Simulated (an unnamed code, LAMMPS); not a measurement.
# A ladder of settings on Li+ TFSI- in vinylene carbonate at 300 K (112 atoms), part 3 of 3

One fixed geometry of Li+ TFSI- in vinylene carbonate at 300 K (112 atoms) is solved on a ladder of settings. A setting counts as converged where the r.m.s. difference of forces stays under 1 % of the r.m.s. force.

unnamed code; Kohn-Sham DFT, PBE+D3(BJ), PAW (set soft_2), plane waves.

The cell: 2 N, 4 S, 38 O, 34 C, 12 F, 20 H and 2 Li. The network of contacts between molecules at the start is that of the classical potential that made the cell. The density was typed from a rule of thumb and may lie off the real one at this temperature. Only the Γ point is sampled in the main run, in a cell whose shortest periodic width is 12 Å.

So far. Step 8 (Support functions low): Forces differ from the reference by 4.4 meV/Å r.m.s., 0.29 % of their size, well within a tolerance of 1 %; the energy by -5.6 meV/atom and the pressure by -0.022 GPa. It took 2.5 min and 15 cycles; the reference's time can't be set against it, since the two runs asked for unlike analyses. Step 9 (Cutoff 500 eV): Forces differ from the reference by 2.3 meV/Å r.m.s., 0.15 % of their size, well within a tolerance of 1 %; the energy by -3.6 meV/atom.

## 10. Spin polarised

Spin is switched on, but no starting moments are typed.

input.yaml reads:

```yaml
crystal:
  lattice:
    - [11.58532, 0.0, 0.0]
    - [0.0, 11.58532, 0.0]
    - [0.0, 0.0, 11.58532]
  atoms:
    [... the 112 atom lines of step 3 ...]
kpoints:
  mp_grid: { grid: [1, 1, 1] }
hamiltonian:
  xc: pbe
  dispersion: d3bj
scf:
  occupations: { method: fermi_dirac, width: 0.025 }
  lower_state_search: "off"
output:
  forces: true
  stress: true
  populations: true
  dos:
    method: { smearing: { sigma: 0.08 } }
    de: 0.1
    projected: { site_lists: { C: [C], F: [F], H: [H], Li: [Li], "N": ["N"] } }
  eigenvalues: true
magnetization:
  spin_polarized: true
```

Started as:

```sh
$ dft run input.yaml --threads 4 --pin off --max-ram 8192MiB --backend cpu --events-out ev --progress --plain --runs-dir out
```

Numbers of over 12 decimals in the logs are rounded to 6 here.

The program printed:

```text
[...]
Crystal: 112 atoms, lattice volume = 1554.977 Å³
Basis set: ecut = 420 eV, 30551 PW (Γ), exchange–correlation on 160×160×160 points (8 copies of the dense FFT grid, shifted against one another)
Bands: 366, of which v1, the nominal top of the filled ones, is band 254 counted from 1 (253 counted from 0)
Symmetry: 1 space group operations
[...]
k-points: 1
[...]
SCF iter   1: F=—  HF=-44935.493447 eV  |F-HF|=—  |Δ(HF+E_count)|=         —  Δρ=6.02e-2 (↑6.02e-2 ↓6.02e-2)  dr2=2.40e2  dr2_m=0.00e0  M=0.000 μB ∫|m|=0.000 μB  β_m=0.30  ethr=3.10e-3  ⟨swp⟩=5.0  Hψ=1488  notcnv=0  defer=78
[...]
spin=Collinear: Resta preconditioning applied to the charge; magnetization (m = ρ↑ − ρ↓) channel mixes plain (no charge-response kernel on spin).
SCF iter   2: F=—  HF=-44881.349291 eV  |F-HF|=—  |Δ(HF+E_count)|=    5.41e1  Δρ=3.33e-2 (↑3.33e-2 ↓3.33e-2)  dr2=7.02e1  dr2_m=0.00e0  M=0.000 μB ∫|m|=0.000 μB  β_m=0.44  ethr=3.10e-3  ⟨swp⟩=3.0  Hψ=694  notcnv=0  defer=96
SCF iter   3: F=—  HF=-44858.305277 eV  |F-HF|=—  |Δ(HF+E_count)|=    2.30e1  Δρ=1.17e-2 (↑1.17e-2 ↓1.17e-2)  dr2=8.35e0  dr2_m=0.00e0  M=0.000 μB ∫|m|=0.000 μB  β_m=0.52  ethr=3.10e-3  ⟨swp⟩=2.0  Hψ=629  notcnv=0  defer=106
[...]
SCF iter  13: F=—  HF=-44855.327675 eV  |F-HF|=—  |Δ(HF+E_count)|=   2.31e-7  Δρ=2.37e-6 (↑2.37e-6 ↓2.37e-6)  dr2=3.65e-7  dr2_m=0.00e0  M=0.000 μB ∫|m|=0.000 μB  β_m=0.69  ethr=2.27e-10  ⟨swp⟩=2.0  Hψ=495  notcnv=0  defer=103
SCF iter  14: F=-44855.327675 eV  HF=-44855.327675 eV  |F-HF|=3.47e-8  |Δ(HF+E_count)|=   3.07e-8  Δρ=9.94e-7 (↑9.94e-7 ↓9.94e-7)  dr2=6.10e-8  dr2_m=0.00e0  M=0.000 μB ∫|m|=0.000 μB  ethr=1.97e-11  ⟨swp⟩=21.0  Hψ=3230  notcnv=0
SCF 1 converged in 14 iterations: F = -44855.327675 eV  dr2 = 6.10e-8
[...]
SCF converged after 14 iterations
Magnetization: 0.0000 μB (254.0000 up, 254.0000 down)
Absolute magnetization: 0.0000 μB (∫|ρ↑−ρ↓|)
[...]
Per-site moments (μB) at R_I (Å): [(0.0, 0.645758), (0.0, 0.583908), (0.0, 0.598501), (0.0, 0.583908), (0.0, 0.537253), (0.0, 0.537253), (0.0, 0.569813), (0.0, 0.561116), [...]
Free energy (F): -44855.327675 eV
[...]
Internal energy: -44855.327675 eV  (E = F + TS)
E sigma→0 (E₀):  -44855.327675 eV
Fermi energy:    2.284502 eV
[...]
Σ components = -44855.327675   (vs F -44855.327675, Δ=0.00e0)
--- Forces (eV/Å), atoms counted from 1 ---
  atom   1  N      0.46062424    -0.16028262    -0.14330260
  atom   2  S     -0.64194492     1.53957340    -1.84699990
  atom   3  O      0.17086277     0.37721703    -0.08166847
  atom   4  O     -0.48945462    -2.65234262    -0.28232794
[...]
atom 112  Li     0.03405063    -0.02310977    -0.20211460
  max |Σ_I F_I| component: 3.92e-5 eV/Å
--- Stress (GPa, compression-positive) ---
        1.709714       0.546394       0.130078
        0.546392       1.796491       1.295574
        0.130078       1.295574       3.568958
  P = ⅓ Tr σ = 2.3584 GPa (23.584 kbar)
--- Band table (eV) ---
[...]
--- Löwdin populations: 112 sites ---
  site symbol       q [e]    m [muB]
     0      N      5.8839     0.0000
     1      S      3.7397     0.0000
     2      O      6.7545     0.0000
[...]
111     Li      2.2777     0.0000
  spilling = 0.014147 (of n_electrons = 508.000000)
```

Elapsed: 17 s, on 4 threads of Intel Xeon Platinum 8488C (Sapphire Rapids), shared host; peak memory 2.3 GiB; 62 s of CPU time.

The program notes that spin was on with no starting moments.

Keys that differ from the reference: magnetization.spin_polarized = true and scf.lower_state_search = "off".

Forces differ from the reference by 0.016 meV/Å r.m.s., 0.001 % of their size. The run ended on the unpolarised solution; from a start without moments that doesn't show that none is preferred.

The run gave:

```yaml
free_energy: -44855.3277 eV
free_energy_per_atom: -400.4940 eV/atom
scf_cycles: 14
pressure: 2.358 GPa
r_m_s_force_component: 1.544 eV/Å
longest_force: 6.462 eV/Å
fermi_energy: 2.285 eV
spacing_of_highest_filled_and_lowest_empty_level: 3.767 eV
spilling_of_the_projection: 0.01415
```

Length of the force by element:

| element | coordination | atoms | mean length of the force (eV/Å) | spread | least | most |
| --- | --- | --- | --- | --- | --- | --- |
| C | all | 34 | 3.56 | 1.57 | 1.21 | 6.46 |
| F | all | 12 | 1.14 | 0.504 | 0.612 | 2.27 |
| H | all | 20 | 0.876 | 0.486 | 0.294 | 1.84 |
| Li | all | 2 | 0.293 | 0.0873 | 0.206 | 0.381 |
| N | all | 2 | 0.795 | 0.286 | 0.508 | 1.08 |
| O | all | 38 | 2.19 | 0.932 | 0.34 | 4.46 |
| S | all | 4 | 2.52 | 0.797 | 1.82 | 3.83 |

Löwdin charges by element (they lack the spilled electrons, 0.064 e an atom on average):

| element | coordination | atoms | mean charge (e) | spread | least | most |
| --- | --- | --- | --- | --- | --- | --- |
| C | all | 34 | 0.296 | 0.319 | 0.0014 | 0.701 |
| F | all | 12 | -0.218 | 0.0158 | -0.245 | -0.190 |
| H | all | 20 | 0.241 | 0.0103 | 0.221 | 0.254 |
| Li | all | 2 | 0.736 | 0.0132 | 0.722 | 0.749 |
| N | all | 2 | -0.866 | 0.0176 | -0.884 | -0.849 |
| O | all | 38 | -0.360 | 0.216 | -0.763 | -0.144 |
| S | all | 4 | 2.21 | 0.0287 | 2.19 | 2.26 |

Density of states as counts of states in windows of 1 eV (from the Fermi level), total and the larger projections:

| from (eV) | to (eV) | total up | total down | C p | F p | C s |
| --- | --- | --- | --- | --- | --- | --- |
| -18 | -17 | 0.0 | 0.0 | 0.0 | 0.0 | 0.0 |
| -17 | -16 | 0.2 | 0.2 | 0.0 | 0.0 | 0.2 |
| -16 | -15 | 11.8 | 11.8 | 3.0 | 0.6 | 10.6 |
| -15 | -14 | 2.0 | 2.0 | 0.2 | 1.3 | 0.8 |
| -14 | -13 | 10.8 | 10.8 | 5.6 | 1.4 | 2.5 |
| -13 | -12 | 11.5 | 11.5 | 7.0 | 0.3 | 2.4 |
| -12 | -11 | 6.6 | 6.6 | 2.7 | 6.5 | 0.0 |
| -11 | -10 | 10.0 | 10.0 | 5.1 | 6.8 | 0.7 |
| -10 | -9 | 15.2 | 15.2 | 10.5 | 0.9 | 0.7 |
| -9 | -8 | 17.3 | 17.3 | 8.8 | 1.4 | 1.4 |
| -8 | -7 | 28.9 | 28.9 | 5.4 | 18.9 | 0.8 |
| -7 | -6 | 30.9 | 30.9 | 10.3 | 15.8 | 0.5 |
| -6 | -5 | 16.6 | 16.6 | 6.8 | 7.4 | 0.1 |
| -5 | -4 | 10.6 | 10.6 | 1.5 | 1.1 | 0.2 |
| -4 | -3 | 15.4 | 15.4 | 1.4 | 1.2 | 0.4 |
| -3 | -2 | 11.0 | 11.0 | 10.0 | 0.1 | 0.1 |
| -2 | -1 | 1.2 | 1.2 | 1.4 | 0.0 | 0.0 |
| -1 | 1 | 0.0 | 0.0 | 0.0 | 0.0 | 0.0 |
| 1 | 2 | 2.2 | 2.2 | 2.2 | 0.0 | 0.1 |
| 2 | 3 | 16.8 | 16.8 | 20.1 | 0.1 | 0.7 |
| 3 | 4 | 13.1 | 13.1 | 8.2 | 0.7 | 1.9 |
| 4 | 5 | 14.3 | 14.3 | 5.9 | 1.3 | 2.6 |

The curve was stored every 0.10 eV, coarse against its broadening of 0.08 eV, so these counts are rough.

Between -26 and -18 eV lie 64 more states.

The stored curve holds about 464 of the 508 electrons; the rest, give or take the few that broadening carries across the Fermi level, lie in deeper levels below its range.

Not all projections were asked for or kept, so they needn't add up to the total.

The levels nearest the highest filled one (over half full), pooled over k-points and spins:

| level less the highest filled one (eV) | occupation |
| --- | --- |
| -0.293 | 1 |
| -0.293 | 1 |
| -0.124 | 1 |
| -0.124 | 1 |
| 0 | 1 |
| 0 | 1 |
| 3.77 | 0 |
| 3.77 | 0 |
| 3.88 | 0 |
| 3.88 | 0 |
| 3.92 | 0 |
| 3.92 | 0 |

## 11. K-mesh 2×2×2

Large cells are often run on few k-points; this run checks whether the reference had enough.

input.yaml, the sections that differ from step 10:

```yaml
kpoints:
  mp_grid: { grid: [2, 2, 2] }
scf:
  occupations: { method: fermi_dirac, width: 0.025 }
output:
  forces: true
  stress: true
  populations: true
  dos:
    method: { smearing: { sigma: 0.1 } }
    de: 0.1
    projected: { site_lists: { C: [C], F: [F], H: [H], Li: [Li], "N": ["N"] } }
  eigenvalues: true
# crystal, hamiltonian: as in step 10
# magnetization: removed
```

The program printed:

```text
[...]
Crystal: 112 atoms, lattice volume = 1554.977 Å³
Basis set: ecut = 420 eV, 30551 PW (Γ), exchange–correlation on 160×160×160 points (8 copies of the dense FFT grid, shifted against one another)
Bands: 366, of which v1, the nominal top of the filled ones, is band 254 counted from 1 (253 counted from 0)
Symmetry: 1 space group operations
[...]
k-points: 8
[...]
SCF iter   1: F=—  HF=-44855.549232 eV  |F-HF|=—  |Δ(HF+E_count)|=         —  Δρ=8.27e-3  dr2=1.14e0  ethr=1.77e-3  ⟨swp⟩=6.0  Hψ=13295  notcnv=0  defer=203
[...]
SCF iter  10: F=—  HF=-44855.314312 eV  |F-HF|=—  |Δ(HF+E_count)|=   4.04e-7  Δρ=3.94e-6  dr2=2.56e-7  ethr=3.45e-10  ⟨swp⟩=2.0  Hψ=3960  notcnv=0  defer=824
SCF iter  11: F=-44855.314312 eV  HF=-44855.314312 eV  |F-HF|=2.51e-8  |Δ(HF+E_count)|=   4.12e-8  Δρ=1.53e-6  dr2=4.15e-8  ethr=1.97e-11  ⟨swp⟩=14.2  Hψ=16680  notcnv=0
SCF 1 converged in 11 iterations: F = -44855.314312 eV  dr2 = 4.15e-8
[...]
SCF converged after 11 iterations
Free energy (F): -44855.314312 eV
[...]
Internal energy: -44855.314312 eV  (E = F + TS)
E sigma→0 (E₀):  -44855.314312 eV
Fermi energy:    2.281675 eV
[...]
Σ components = -44855.314312   (vs F -44855.314312, Δ=0.00e0)
--- Forces (eV/Å), atoms counted from 1 ---
  atom   1  N      0.46426748    -0.16251547    -0.14491677
  atom   2  S     -0.64495449     1.53846541    -1.84513080
  atom   3  O      0.17063162     0.37731366    -0.08185225
  atom   4  O     -0.48889934    -2.65148640    -0.28322114
[...]
atom 112  Li     0.03381773    -0.02273565    -0.20205131
  max |Σ_I F_I| component: 4.28e-5 eV/Å
--- Stress (GPa, compression-positive) ---
        1.709709       0.545954       0.129758
        0.545952       1.793809       1.294801
        0.129758       1.294801       3.567646
  P = ⅓ Tr σ = 2.3571 GPa (23.571 kbar)
--- Band table (eV; the first three rows and the last of 8) ---
[...]
--- Löwdin populations: 112 sites ---
  site symbol       q [e]
     0      N      5.8838
     1      S      3.7397
     2      O      6.7545
[...]
111     Li      2.2779
  spilling = 0.014146 (of n_electrons = 508.000000)
```

It took 1.8 min on 4 threads; peak memory 6.1 GiB.

The program notes that it cut back its work space to fit the memory limit.

Forces differ from the reference by 0.91 meV/Å r.m.s., 0.059 % of their size, well within a tolerance of 1 %; the energy by +0.12 meV/atom. It took 1.8 min and 11 cycles; the reference's time can't be set against it, since the two runs asked for unlike analyses.

## 12. What each setting buys

Differences are against the plane-wave reference (Kohn-Sham DFT, PBE+D3(BJ), PAW (set soft_2), plane waves), whose r.m.s. force component is 1.54 eV/Å. Energies are set beside the reference only for runs with its functional, potentials and electron count. The program adds a Pulay correction for the finite basis to its stress, so pressure follows the cutoff otherwise than in a code without one. Times are for 4 threads of Intel Xeon Platinum 8488C (Sapphire Rapids), shared host. The reference's time includes ELF and grids, which some other runs skip.

| run | Δ force, r.m.s. (meV/Å) | share of r.m.s. force (%) | Δ energy (meV/atom) | Δ pressure (GPa) | Δ gap (eV) | cycles | time | host memory (GiB) |
| --- | --- | --- | --- | --- | --- | --- | --- | --- |
| reference | - | - | - | - | - | 11 | 12 s | 2.1 |
| functional PBEsol+D3(BJ) | 177 | 11.4 | - | -1.45 | -0.0137 | 11 | 12 s | 2.1 |
| functional r2SCAN+D3(BJ) (500 eV) | 275 | 17.8 | - | -2.62 | 0.412 | 11 | 34 s | 4.4 |
| cutoff 350 eV | 28.8 | 1.87 | 54.8 | 0.209 | 0.0039 | 11 | 9.6 s | 1.7 |
| dispersion D3(BJ)+ATM | 2.40 | 0.156 | - | 0.0439 | 0 | 11 | 13 s | 2.1 |
| support functions low | 4.44 | 0.288 | -5.60 | -0.022 | 0.0015 | 15 | 2.5 min | 4.2 |
| cutoff 500 eV | 2.30 | 0.149 | -3.58 | -0.0062 | -4.0e-4 | 11 | 16 s | 2.6 |
| spin polarised § | 0.016 | 0.001 | 0 | 0 | 0 | 14 | 17 s | 2.3 |
| k-mesh 2×2×2 | 0.91 | 0.059 | 0.119 | -0.0013 | -8.0e-4 | 11 | 1.8 min | 6.1 |

§ No starting moments were typed, so this run doesn't test for magnetism.

## 13. The reference in detail

The comparisons rest on this run, so its electronic structure is set out here.

Length of the force by element:

(Unchanged from step 10.)

Löwdin charges by element (they lack the spilled electrons, 0.064 e an atom on average):

(Unchanged from step 10.)

Density of states as counts of states in windows of 1 eV (from the Fermi level), total and the larger projections:

| from (eV) | to (eV) | total | C p | F p |
| --- | --- | --- | --- | --- |
| -14 | -13 | 21.3 | 5.5 | 1.4 |
| -13 | -12 | 23.3 | 7.1 | 0.4 |
| -12 | -11 | 13.2 | 2.7 | 6.4 |
| -11 | -10 | 20.1 | 5.1 | 6.8 |
| -10 | -9 | 30.4 | 10.5 | 0.9 |
| -9 | -8 | 34.5 | 8.8 | 1.4 |
| -8 | -7 | 57.6 | 5.4 | 18.8 |
| -7 | -6 | 62.3 | 10.3 | 16.0 |
| -6 | -5 | 33.0 | 6.8 | 7.2 |
| -5 | -4 | 21.4 | 1.5 | 1.1 |
| -4 | -3 | 30.5 | 1.4 | 1.2 |
| -3 | -2 | 22.0 | 10.1 | 0.1 |
| -2 | -1 | 2.4 | 1.4 | 0.0 |
| -1 | 1 | 0.0 | 0.0 | 0.0 |
| 1 | 2 | 4.4 | 2.2 | 0.0 |
| 2 | 3 | 33.5 | 20.1 | 0.1 |
| 3 | 4 | 26.3 | 8.3 | 0.7 |
| 4 | 5 | 28.5 | 5.9 | 1.3 |

Between -26 and -14 eV lie 92 more states.

The stored curve holds about 464 of the 508 electrons; the rest, give or take the few that broadening carries across the Fermi level, lie in deeper levels below its range.

Not all projections were asked for or kept, so they needn't add up to the total.

The levels nearest the highest filled one (over half full), pooled over k-points and spins:

| level less the highest filled one (eV) | occupation |
| --- | --- |
| -0.468 | 2 |
| -0.421 | 2 |
| -0.370 | 2 |
| -0.293 | 2 |
| -0.124 | 2 |
| 0 | 2 |
| 3.77 | 0 |
| 3.88 | 0 |
| 3.92 | 0 |
| 4.05 | 0 |
| 4.08 | 0 |
| 4.13 | 0 |

ELF in the bc plane at fractional x = 0.160, with atoms of S and O and F and H and C within 0.2 Å of it. It is the smooth field of the valence electrons, not physical close to the nuclei.

Ten even steps from '0' (0.00 × 1e-1) to '9' (9.91 × 1e-1), each cell a mean:
```
278457645533678740000000012210000
157777437742255410000000000000000
013454114520000000244200000000000
200146664210000112566420000000123
740147765200015665533541000004688
861168877410048867733775200016877
861058887410047856756886410015788
420025665100014787522453100000245
000000110000000244200000010000110
200000000000000000000004785114776
301342000000000000000039998447788
215786300034431000000028998567457
357888400267764100000002677555676
677788400256456410000000257641256
666785102464147631000000013410036
223441037777556630000000000000012
000100158646521100000013431000000
000000025677510001331026764100000
000000000233200003552014663100000
000000111100000002331001210000000
000000122100000000000000001222100
012210000000354200001200036764200
146764100003788620025520057875100
268887311125767740024420046752000
```
Columns run along b (11.6 Å), rows up along c (11.6 Å). Atoms in or near the plane, at fractional coordinates: S at (0.20, 0.90), O at (0.11, 0.97), F at (0.41, 0.01), F at (0.97, 0.76), O at (0.93, 0.52), H at (0.74, 0.54), C at (0.60, 0.78), O at (0.50, 0.73), O at (0.30, 0.31), C at (0.37, 0.40).

Electrostatic potential energy in the bc plane at fractional x = 0.160, with atoms of S and O and F and H and C within 0.2 Å of it. With pseudopotentials it is smooth inside the atoms' cores, unlike the true potential.

Ten even steps from '0' (-42 eV) to '9' (7 eV), each cell a mean:
```
982003556777413799999999999999999
996321002688889999999999999999999
999850110588999999999999999999999
999874114789999999866889999999999
699987568999999977300379999999853
289998779999998301100389999999500
699999999999997100456899999999842
999999999999999645889999999999999
999999999999999999999999999999999
999999999999999999999999899998889
999999999999999999999998457773115
899999999999999999999998555341003
574248999998788999999999986456445
363028999973026999999999998888874
788789999861005999999999999999887
999999998312358999999999999999999
999999995001789999999999999999999
999999998435899999999999999999999
999999999888999999999999999999999
999999999999999999999999999999999
999999999999999999999999999999999
999999999999999999999999999999999
999999999999645899999999999999999
985237988887100599999999999999999
```
Columns run along b (11.6 Å; values clipped at the 3rd and 97th percentile), rows up along c (11.6 Å). Atoms in or near the plane, at fractional coordinates: S at (0.20, 0.90), O at (0.11, 0.97), F at (0.41, 0.01), F at (0.97, 0.76), O at (0.93, 0.52), H at (0.74, 0.54), C at (0.60, 0.78), O at (0.50, 0.73), O at (0.30, 0.31), C at (0.37, 0.40).

Mean Löwdin charges: C +0.30, F -0.22, H +0.24, Li +0.74, N -0.87, O -0.36 e (they miss 1.4 % of the electrons, so they add up to more than the cell's charge).

## 14. Local order

These statistics describe the geometry on which the runs were made.

Density 1.53 g/cm³, 13.88 Å³ an atom.

g(r), total and by pair (bins of 0.2 Å):

| r (Å) | total | O-O | O-C | O-H | O-F | O-S | O-Li |
| --- | --- | --- | --- | --- | --- | --- | --- |
| 1.00 | 1.21 | 0.00 | 0.00 | 0.00 | 0.00 | 0.00 | 0.00 |
| 1.20 | 1.38 | 0.00 | 3.81 | 0.00 | 0.00 | 0.00 | 0.00 |
| 1.40 | 3.44 | 0.00 | 9.62 | 0.00 | 0.00 | 15.75 | 0.00 |
| 1.60 | 0.16 | 0.00 | 0.00 | 0.00 | 0.00 | 0.00 | 0.00 |
| 1.80 | 0.18 | 0.00 | 0.00 | 0.00 | 0.00 | 0.00 | 4.76 |
| 2.00 | 0.75 | 0.00 | 0.00 | 2.31 | 0.00 | 0.00 | 12.45 |
| 2.20 | 1.62 | 1.67 | 1.95 | 1.44 | 0.00 | 0.00 | 1.80 |
| 2.40 | 0.61 | 3.74 | 0.08 | 0.69 | 0.47 | 0.00 | 0.00 |
| 2.60 | 0.78 | 0.24 | 0.43 | 0.49 | 1.00 | 0.00 | 0.00 |
| 2.80 | 0.59 | 0.97 | 0.19 | 0.51 | 2.44 | 0.51 | 0.00 |
| 3.00 | 0.57 | 0.87 | 0.10 | 0.46 | 1.67 | 0.92 | 0.00 |
| 3.20 | 1.20 | 0.81 | 1.32 | 1.80 | 0.93 | 0.40 | 0.00 |
| 3.40 | 0.92 | 1.03 | 0.92 | 1.14 | 1.07 | 0.71 | 1.43 |
| 3.60 | 0.86 | 0.40 | 1.19 | 0.74 | 1.26 | 0.94 | 1.91 |
| 3.80 | 0.86 | 0.94 | 0.76 | 0.51 | 1.61 | 1.08 | 1.11 |
| 4.00 | 1.01 | 0.65 | 1.01 | 1.02 | 1.19 | 1.29 | 3.06 |
| 4.20 | 0.94 | 0.92 | 0.79 | 1.78 | 0.47 | 0.46 | 1.89 |
| 4.40 | 1.10 | 1.28 | 0.97 | 0.93 | 0.63 | 0.83 | 1.27 |
| 4.60 | 1.08 | 0.85 | 1.16 | 1.11 | 1.16 | 1.37 | 0.38 |
| 4.80 | 1.14 | 1.23 | 1.44 | 1.27 | 1.35 | 1.25 | 0.34 |
| 5.00 | 1.11 | 1.09 | 1.13 | 0.91 | 0.87 | 0.82 | 0.63 |
| 5.20 | 1.06 | 0.88 | 1.18 | 1.11 | 1.05 | 0.60 | 0.91 |
| 5.40 | 1.01 | 0.92 | 0.92 | 1.15 | 1.16 | 1.96 | 0.29 |
| 5.60 | 1.08 | 1.29 | 1.06 | 1.04 | 0.56 | 1.05 | 0.77 |

Local excerpt of 11 atoms (numbers count through the whole input) about N16, one of the 2 N atoms; x, y, z are measured from there.

| atom | x | y | z | distance (Å) | Löwdin charge (e) | Fx | Fy | Fz (eV/Å) |
| --- | --- | --- | --- | --- | --- | --- | --- | --- |
| N16 | 0.00 | 0.00 | 0.00 | 0.00 | -0.85 | 0.16 | -0.36 | -1.01 |
| S17 | 0.77 | 0.03 | 1.36 | 1.57 | 2.19 | 2.82 | 2.37 | 1.04 |
| S24 | -1.38 | -0.77 | 0.17 | 1.59 | 2.22 | -0.12 | 0.17 | 1.92 |
| O25 | -2.29 | -0.60 | -0.90 | 2.53 | -0.70 | -0.30 | -0.11 | -2.02 |
| O19 | 2.13 | 0.59 | 1.26 | 2.54 | -0.72 | -1.25 | -0.34 | -0.70 |
| O26 | -2.00 | -0.58 | 1.46 | 2.55 | -0.76 | -0.49 | -0.20 | 0.76 |
| O18 | 0.67 | -1.09 | 2.26 | 2.60 | -0.76 | -0.20 | 0.02 | 0.27 |
| C20 | -0.21 | 1.40 | 2.19 | 2.60 | 0.63 | -1.25 | 1.66 | 0.67 |
| C27 | -0.75 | -2.50 | 0.32 | 2.63 | 0.64 | 0.61 | -1.39 | -0.68 |
| F21 | -1.09 | 2.04 | 1.32 | 2.66 | -0.23 | 1.06 | -0.72 | 0.91 |
| F29 | 0.49 | -2.67 | -0.22 | 2.72 | -0.21 | -0.61 | 0.12 | -0.15 |

## 15. What came out

| Property | Result |
| --- | --- |
| free energy per atom | -400.4940 eV/atom |
| pressure | 2.358 GPa |
| r.m.s. force component | 1.544 eV/Å |
| gap (highest filled to lowest empty level) | 3.767 eV |
| wall time of the 9 DFT runs | 6.2 min |

Tightening the reference moves its forces by 0.15 % with a cutoff of 500 eV and 0.059 % with the k-mesh 2×2×2, within the tolerance. Of the other numerical variants, support functions low (0.29 %) stays within 1 % of the reference; cutoff 350 eV (1.9 %) lies over 1 %. Among the changes of functional, dispersion, potentials or spin set against this reference that can be judged, functional r2SCAN+D3(BJ) (500 eV) moves the forces most, by 275 meV/Å r.m.s. (18 %). Left aside here: spin polarised (0.016 meV/Å). At 112 atoms the run with support functions low takes roughly 12 times the time of plane waves (whose run also made extra analyses, so the like-for-like ratio is larger), in 15 SCF cycles against 11. Differences between support functions and plane waves include what basis error the plane-wave run still has.

The highest filled and lowest empty levels differ by 3.77 eV (at Γ alone); a semilocal functional tends to put such gaps too low. In a disordered cell it changes from sample to sample and from frame to frame.

**Limits.** In the spin-polarised runs the search for a state of lower energy was switched off. The force components of 1.5 eV/Å r.m.s. reflect the temperature of the frame as well as the gap between the generating potential and DFT, above all in bond lengths inside molecules. The pressure of 2.4 GPa is that of one thermal frame, in which the classical model's bond lengths enter as well as the volume, without the kinetic term and with the strain of bonds inside molecules.

[Logs are printed without paths, hosts, clocks, repeated set-up lines and the standing remarks that a program may print on its own settings, such as how far it seeks lower states.]

[Hosts, paths, dates, database ids (printed as entryN), source tags and the programs' standing remarks are cut or masked in the printed files.]
